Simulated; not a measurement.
## Li6PdPt2 (Pd on 33 % of the Pt sites, one arrangement): spectral function in the small cell's zone

How much of the parent's band structure survives the second element in Li6PdPt2 (Pd on 33 % of the Pt sites, one arrangement)?

Main program and level: unnamed code; DFT, PBEsol, plane-wave PAW, default files, scalar-relativistic, in the first sound run; inputs show where later runs differ.

The structure was built from a prototype and need not be the compound's stable phase.

## (1) The structure

It takes space group R-3m (No. 166, trigonal). Conventional cell: a = 7.274 Å, b = 7.274 Å, c = 8.054 Å, α = 90.00°, β = 90.00°, γ = 120.00°. Nearest to Pt lie 1 Pt at 2.68 Å and 1 Pd at 2.68 Å and 12 Li at 2.77 Å. Nearest to Pd lie 2 Pt at 2.68 Å and 12 Li at 2.77 Å. Nearest to Li lie 5 Li at 2.42 to 2.68 Å and 2 Pd at 2.77 Å and 4 Pt at 2.77 Å. It derives from Li2Pt. How the cell was made: substitutional alloy; site: Pt; solute: Pd; fraction 0.3333; sites picked by the rule 'random', which a small cell need not show; lattice typed at the start. Farther neighbours are not listed.

## (2) Relaxing the atoms

Atoms near a foreign or missing neighbour move off the ideal sites, so they are relaxed first.

Input file input.yaml:

```yaml
crystal:
  lattice:
    - [2.09975, -3.6368736832, -5.36925]
    - [-2.09975, -3.6368736832, 5.36925]
    - [-4.1995, 0.0, -5.36925]
  atoms:
    - { symbol: Pt, position: [0.8333333333, 0.1666666667, 0.8333333333] }
    - { symbol: Pt, position: [0.6666666667, 0.3333333333, 0.6666666667] }
    - { symbol: Pd, position: [0.5, 0.5, 0.5] }
    - { symbol: Pt, position: [0.3333333333, 0.6666666667, 0.3333333333] }
    - { symbol: Pt, position: [0.1666666667, 0.8333333333, 0.1666666667] }
    - { symbol: Pd, position: [0.0, 0.0, 0.0] }
    - { symbol: Li, position: [0.75, 0.9166666667, 0.4166666666] }
    - { symbol: Li, position: [0.5833333334, 0.0833333333, 0.25] }
    - { symbol: Li, position: [0.4166666667, 0.25, 0.0833333333] }
    - { symbol: Li, position: [0.25, 0.4166666667, 0.9166666666] }
    - { symbol: Li, position: [0.0833333334, 0.5833333333, 0.75] }
    - { symbol: Li, position: [0.9166666667, 0.75, 0.5833333333] }
    - { symbol: Li, position: [0.4166666666, 0.9166666667, 0.75] }
    - { symbol: Li, position: [0.25, 0.0833333333, 0.5833333334] }
    - { symbol: Li, position: [0.0833333333, 0.25, 0.4166666667] }
    - { symbol: Li, position: [0.9166666666, 0.4166666667, 0.25] }
    - { symbol: Li, position: [0.75, 0.5833333333, 0.0833333334] }
    - { symbol: Li, position: [0.5833333333, 0.75, 0.9166666667] }
kpoints:
  mp_grid: { grid: [6, 6, 6] }
scf:
  occupations: { method: fermi_dirac, width: 0.05 }
  n_extra_bands: 20
hamiltonian:
  xc: pbesol
  pseudopotentials: { kind: paw }
output:
  forces: true
relax:
  f_tol: 0.04
  max_steps: 40
```

Command:

```
$ dft run input.yaml --threads 4 --pin off --max-ram 12288MiB --backend cpu --events-out ev --progress --plain --runs-dir out
```

Numbers of over 12 decimals in the logs are rounded to 6 here.

Log:

```text
scf.n_extra_bands = 20 over 72 filled bands (N_el = 144.0): the run solves 92 bands
Engine: dft, aarch64-unknown-linux-gnu
Pseudopotentials: kind: paw
Pseudopotential: Pt, paw, valence charge 18, recommended cutoff 420 eV (normal), Pt.paw
Pseudopotential: Pd, paw, valence charge 18, recommended cutoff 420 eV (normal), Pd.paw
Pseudopotential: Li, paw, valence charge 3, recommended cutoff 420 eV (normal), Li.paw
Functional definition: PBEsol
  exchange = pbesol_x
  correlation = pbesol_c
Crystal: 18 atoms, lattice volume = 246.014 Å³
Basis set: ecut = 420 eV, 4811 PW (Γ), exchange–correlation on 96×96×96 points (8 copies of the dense FFT grid, shifted against one another)
Bands: 92, of which v1, the nominal top of the filled ones, is band 72 counted from 1 (71 counted from 0)
Symmetry: 24 space group operations
Space group: R-3m (ITA 166), of the structure as read, at distance tolerance 6.3e-5 Å
k-points: 32 of 216
Non-local potential: Pt, projectors of the file, l = 0: 3, l = 1: 2, l = 2: 2, l = 3: 1
Non-local potential: Pd, projectors of the file, l = 0: 2, l = 1: 2, l = 2: 2, l = 3: 1
Non-local potential: Li, projectors of the file, l = 0: 3, l = 1: 2, l = 2: 1
PAW form: soft (Blöchl's): semilocal exchange-correlation on the pseudo side does not see the compensation charge
PAW frozen core: Pt, regenerated for the run's functional, and the local potential with it (the file was generated under x = pbe(κ = 0.804, μ = 0.219515), c = pbe(β = 0.066725))
PAW frozen core: Pd, regenerated for the run's functional, and the local potential with it (the file was generated under x = pbe(κ = 0.804, μ = 0.219515), c = pbe(β = 0.066725))
PAW one-centre angular grid: Pt, 590 points (default); XC on 64 Gauss nodes
PAW one-centre angular grid: Pd, 590 points (default); XC on 64 Gauss nodes
PAW one-centre angular grid: Li, 110 points (default); XC on 64 Gauss nodes
Initial density: superposition of atomic densities (neutral atoms: chi_scale 0, normalization atom), corrected by the library's trained network
Initial wavefunctions: pseudopotential atomic-orbital guess
Functional: x = pbesol(κ = 0.804, μ = 0.123457), c = pbesol(β = 0.046)
SCF iter   1: F=—  HF=-65792.317534 eV  |F-HF|=—  |Δ(HF+E_count)|=         —  Δρ=5.62e-3  dr2=8.91e-2  ethr=1.77e-3  ⟨swp⟩=6.1  Hψ=11115  notcnv=0  defer=120
preconditioner: auto → Kerker (q_TF=auto, 2.495 Å⁻¹)  [metal: Δε(μ)=0.024 eV  Ē_g=6.911 eV  σ=0.050 eV  W_gap=0.12  n_scr=58 (ndim 8)  ℏωp=20.1 eV  f_vac=0.000  D(μ)=4.57/eV (n_scr^D=20)]
SCF iter   2: F=—  HF=-65792.299544 eV  |F-HF|=—  |Δ(HF+E_count)|=   1.80e-2  Δρ=2.26e-3  dr2=1.59e-2  ethr=6.19e-5  ⟨swp⟩=1.2  Hψ=3417  notcnv=0  defer=247
SCF iter   3: F=—  HF=-65792.295496 eV  |F-HF|=—  |Δ(HF+E_count)|=   4.05e-3  Δρ=4.34e-4  dr2=1.01e-3  ethr=1.11e-5  ⟨swp⟩=2.6  Hψ=4046  notcnv=0  defer=247
SCF iter   4: F=—  HF=-65792.295320 eV  |F-HF|=—  |Δ(HF+E_count)|=   1.76e-4  Δρ=1.11e-4  dr2=8.36e-5  ethr=7.05e-7  ⟨swp⟩=2.0  Hψ=3166  notcnv=0  defer=247
iter 5 did not close the SCF: its close was put off for the readings that it lacked (scf_convergence_deferred on its scf_iter line)
SCF iter   5: F=-65792.295298 eV  HF=-65792.295300 eV  |F-HF|=2.04e-6  |Δ(HF+E_count)|=   1.95e-5  Δρ=2.98e-5  dr2=3.88e-6  ethr=5.80e-8  ⟨swp⟩=2.0  Hψ=3686  notcnv=0  defer=247
SCF iter   6: F=-65792.295300 eV  HF=-65792.295300 eV  |F-HF|=6.25e-8  |Δ(HF+E_count)|=   6.77e-7  Δρ=7.25e-6  dr2=1.75e-7  ethr=2.70e-9  ⟨swp⟩=1.8  Hψ=7178  notcnv=0
SCF 1 converged in 6 iterations: F = -65792.295300 eV  dr2 = 1.75e-7
  greatest PAW one-centre occupation: 1.000 electrons in one spin orbital (limit 2), on the Pt atom at site 4 (counted from 0), in its partial waves of l = 0
relax step   1: F+E_penalty+E_count = -65792.29529966 eV  Δ(F+E_penalty+E_count) = +0.000e0 eV  max|allowed force component| = 7.295e-2 eV/Å  Δτ_max = 0.0000 Å  (6 SCF iters, dr2 threshold 4.00e-5 eV, accepted)
Initial density: handed on by an earlier stage of this run
Initial wavefunctions: those handed on with the density
iter 1 solved again at ethr=8.64e-7 eV; its pass at ethr=3.10e-3 eV (dr2=1.24e-3 eV) is discarded
SCF iter   1: F=—  HF=-65792.297277 eV  |F-HF|=—  |Δ(HF+E_count)|=         —  Δρ=8.48e-4  dr2=1.33e-3  ethr=8.64e-7  ⟨swp⟩=2.0  Hψ=8655  notcnv=0  defer=296
preconditioner: auto → Kerker (q_TF=auto, 2.495 Å⁻¹)  [metal: Δε(μ)=0.027 eV  Ē_g=6.929 eV  σ=0.050 eV  W_gap=0.13  n_scr=58 (ndim 8)  ℏωp=20.1 eV  f_vac=0.000  D(μ)=4.51/eV (n_scr^D=20)]
SCF iter   2: F=—  HF=-65792.297051 eV  |F-HF|=—  |Δ(HF+E_count)|=   2.25e-4  Δρ=4.47e-4  dr2=6.07e-4  ethr=8.64e-7  ⟨swp⟩=1.0  Hψ=2648  notcnv=0  defer=296
SCF iter   3: F=—  HF=-65792.296903 eV  |F-HF|=—  |Δ(HF+E_count)|=   1.49e-4  Δρ=8.53e-5  dr2=4.28e-5  ethr=4.22e-7  ⟨swp⟩=2.0  Hψ=3682  notcnv=0  defer=296
SCF iter   4: F=—  HF=-65792.296681 eV  |F-HF|=—  |Δ(HF+E_count)|=   2.22e-4  Δρ=2.41e-5  dr2=2.61e-6  ethr=2.98e-8  ⟨swp⟩=2.0  Hψ=3705  notcnv=0  defer=296
SCF iter   5: F=—  HF=-65792.296681 eV  |F-HF|=—  |Δ(HF+E_count)|=   1.50e-7  Δρ=9.32e-6  dr2=2.11e-7  ethr=1.81e-9  ⟨swp⟩=2.0  Hψ=3712  notcnv=0  defer=296
SCF iter   6: F=-65792.296681 eV  HF=-65792.296681 eV  |F-HF|=1.74e-8  |Δ(HF+E_count)|=   1.45e-8  Δρ=3.37e-6  dr2=3.10e-8  ethr=6.94e-11  ⟨swp⟩=3.5  Hψ=7809  notcnv=0
SCF 2 converged in 6 iterations: F = -65792.296681 eV  dr2 = 3.10e-8
relax step   2: F+E_penalty+E_count = -65792.29668086 eV  Δ(F+E_penalty+E_count) = -1.381e-3 eV  max|allowed force component| = 4.055e-2 eV/Å  Δτ_max = 0.0070 Å  (6 SCF iters, accepted)
SCF iter   1: F=—  HF=-65792.297147 eV  |F-HF|=—  |Δ(HF+E_count)|=         —  Δρ=3.29e-4  dr2=1.21e-4  ethr=5.19e-7  ⟨swp⟩=4.4  Hψ=5529  notcnv=0  defer=290
preconditioner: auto → Kerker (q_TF=auto, 2.495 Å⁻¹)  [metal: Δε(μ)=0.028 eV  Ē_g=6.928 eV  σ=0.050 eV  W_gap=0.14  n_scr=58 (ndim 8)  ℏωp=20.1 eV  f_vac=0.000  D(μ)=4.50/eV (n_scr^D=20)]
SCF iter   2: F=—  HF=-65792.297122 eV  |F-HF|=—  |Δ(HF+E_count)|=   2.42e-5  Δρ=1.54e-4  dr2=2.74e-5  ethr=8.40e-8  ⟨swp⟩=1.0  Hψ=3392  notcnv=0  defer=290
SCF iter   3: F=—  HF=-65792.296912 eV  |F-HF|=—  |Δ(HF+E_count)|=   2.11e-4  Δρ=1.61e-5  dr2=7.08e-7  ethr=1.91e-8  ⟨swp⟩=2.0  Hψ=4738  notcnv=0  defer=290
SCF iter   4: F=—  HF=-65792.296911 eV  |F-HF|=—  |Δ(HF+E_count)|=   1.09e-7  Δρ=5.17e-6  dr2=1.15e-7  ethr=4.92e-10  ⟨swp⟩=2.1  Hψ=3842  notcnv=0  defer=290
iter 5 did not close the SCF: its close was put off for the readings that it lacked (scf_convergence_deferred on its scf_iter line)
SCF iter   5: F=-65792.296911 eV  HF=-65792.296911 eV  |F-HF|=5.08e-9  |Δ(HF+E_count)|=   1.96e-8  Δρ=1.75e-6  dr2=1.06e-8  ethr=7.97e-11  ⟨swp⟩=2.1  Hψ=3721  notcnv=0  defer=290
SCF iter   6: F=-65792.296911 eV  HF=-65792.296911 eV  |F-HF|=1.16e-10  |Δ(HF+E_count)|=   1.54e-9  Δρ=3.77e-7  dr2=4.48e-10  ethr=7.33e-12  ⟨swp⟩=2.0  Hψ=7590  notcnv=0
SCF 3 converged in 6 iterations: F = -65792.296911 eV  dr2 = 4.48e-10
relax step   3: F+E_penalty+E_count = -65792.29691140 eV  Δ(F+E_penalty+E_count) = -2.305e-4 eV  max|allowed force component| = 5.586e-4 eV/Å  Δτ_max = 0.0027 Å  (6 SCF iters, accepted)
SCF converged after 6 iterations
Free energy (F): -65792.296911 eV
Harris-Foulkes:  -65792.296911 eV  (|F-HF|=1.16e-10)
Internal energy: -65792.259781 eV  (E = F + TS)
E sigma→0 (E₀):  -65792.278346 eV
Entropy (-TS):   -0.037130 eV (-2.063 meV/atom)
Fermi energy:    9.375987 eV
--- Per-component energies (eV) ---
  E_band       = -2876.548917
  E_kinetic    = 3859.653212
  E_local      = -16803.361168  (includes V_loc(G=0)·N_el)
  E_nonlocal   = 854.223805
  E_hartree    = 6493.616454
  E_xc         = -1506.487878
  E_vxc        = -1800.143358  (∫ρ·V_xc dr)
  E_paw        = -44874.836299  (= ΣΔE_a)
  E_vpaw       = -1974.154751  (= ΣTr[D̂ρ^β])
  E_aug_tail   = 0.001210  (compensation charges beyond the density's cutoff)
  E_ewald      = -13816.822090
  E_core_change = 1.752973  (= ΣΔE_core)
  E_smearing   = -0.037130  (= −TS)
  E_closure    = -0.000000  (closes the sum)
  Σ components = -65792.296911   (vs F -65792.296911, Δ=0.00e0)
--- Forces (eV/Å), atoms counted from 1 ---
  atom   1  Pt    -0.00000000     0.00000000    -0.00055862
  atom   2  Pt     0.00000000    -0.00000000     0.00055862
  atom   3  Pd    -0.00000000    -0.00000000    -0.00000000
  atom   4  Pt    -0.00000000     0.00000000    -0.00055862
  atom   5  Pt     0.00000000    -0.00000000     0.00055862
  atom   6  Pd    -0.00000000     0.00000000    -0.00000000
  atom   7  Li    -0.00014306    -0.00008260    -0.00000000
  atom   8  Li    -0.00000000     0.00016519    -0.00000000
  atom   9  Li     0.00014306    -0.00008260    -0.00000000
  atom  10  Li    -0.00014306    -0.00008260    -0.00000000
  atom  11  Li    -0.00000000     0.00016519    -0.00000000
  atom  12  Li     0.00014306    -0.00008260    -0.00000000
  atom  13  Li    -0.00000000    -0.00016519     0.00000000
  atom  14  Li     0.00014306     0.00008260     0.00000000
  atom  15  Li    -0.00014306     0.00008260     0.00000000
  atom  16  Li     0.00000000    -0.00016519     0.00000000
  atom  17  Li     0.00014306     0.00008260     0.00000000
  atom  18  Li    -0.00014306     0.00008260     0.00000000
  max |Σ_I F_I| component: 2.20e-17 eV/Å
--- Relaxed structure (3 steps of the walk, 3 accepted, 0 SCFs on fresh bases) ---
  F+E_penalty+E_count = -65792.29691140 eV   max|allowed force component| = 5.586e-4 eV/Å
  atoms:
    - { symbol: Pt, position: [0.833070, 0.166930, 0.833070] }
    - { symbol: Pt, position: [0.666930, 0.333070, 0.666930] }
    - { symbol: Pd, position: [0.500000, 0.5, 0.5] }
    - { symbol: Pt, position: [0.333070, 0.666930, 0.333070] }
    - { symbol: Pt, position: [0.166930, 0.833070, 0.166930] }
    - { symbol: Pd, position: [0, 0, 0] }
    - { symbol: Li, position: [0.750000, 0.917372, 0.417372] }
    - { symbol: Li, position: [0.582628, 0.082628, 0.250000] }
    - { symbol: Li, position: [0.417372, 0.250000, 0.082628] }
    - { symbol: Li, position: [0.250000, 0.417372, 0.917372] }
    - { symbol: Li, position: [0.082628, 0.582628, 0.75] }
    - { symbol: Li, position: [0.917372, 0.750000, 0.582628] }
    - { symbol: Li, position: [0.417372, 0.917372, 0.75] }
    - { symbol: Li, position: [0.25, 0.082628, 0.582628] }
    - { symbol: Li, position: [0.082628, 0.25, 0.417372] }
    - { symbol: Li, position: [0.917372, 0.417372, 0.250000] }
    - { symbol: Li, position: [0.750000, 0.582628, 0.082628] }
    - { symbol: Li, position: [0.582628, 0.75, 0.917372] }
```

Run time: 19 s. Hardware: 4 threads of Arm Neoverse V2, shared host; peak memory 1.1 GiB; 74 s of CPU time.

Step by step:

| step | energy less that of the first step (eV) | largest force component (eV/Å) |
| --- | --- | --- |
| 1 | 0.0000 | 0.0729 |
| 2 | -0.0014 | 0.0405 |
| 3 | -0.0016 | 0.0006 |

Forces are held to the 24 operations that the run works with; a distortion that breaks them can't arise in this run.

This step gave:

```yaml
free_energy: -65792.2969 eV
energy_at_zero_smearing: -65792.2783 eV
smearing_term_ts: 0.03713 eV
fermi_energy: 9.376 eV
symmetry_operations: 24
```

[end of part 1 of 3]

[Logs are printed without paths, hosts, clocks, repeated set-up lines and the standing remarks that a program may print on its own settings, such as how far it seeks lower states.]

[Hosts, paths, dates, database ids (printed as entryN), source tags and the programs' standing remarks are cut or masked in the printed files.]

[Maps of the electrostatic potential energy from the program leave out the sawtooth potential of an applied field or a dipole correction, so their vacuum need not be flat; work functions include it.]
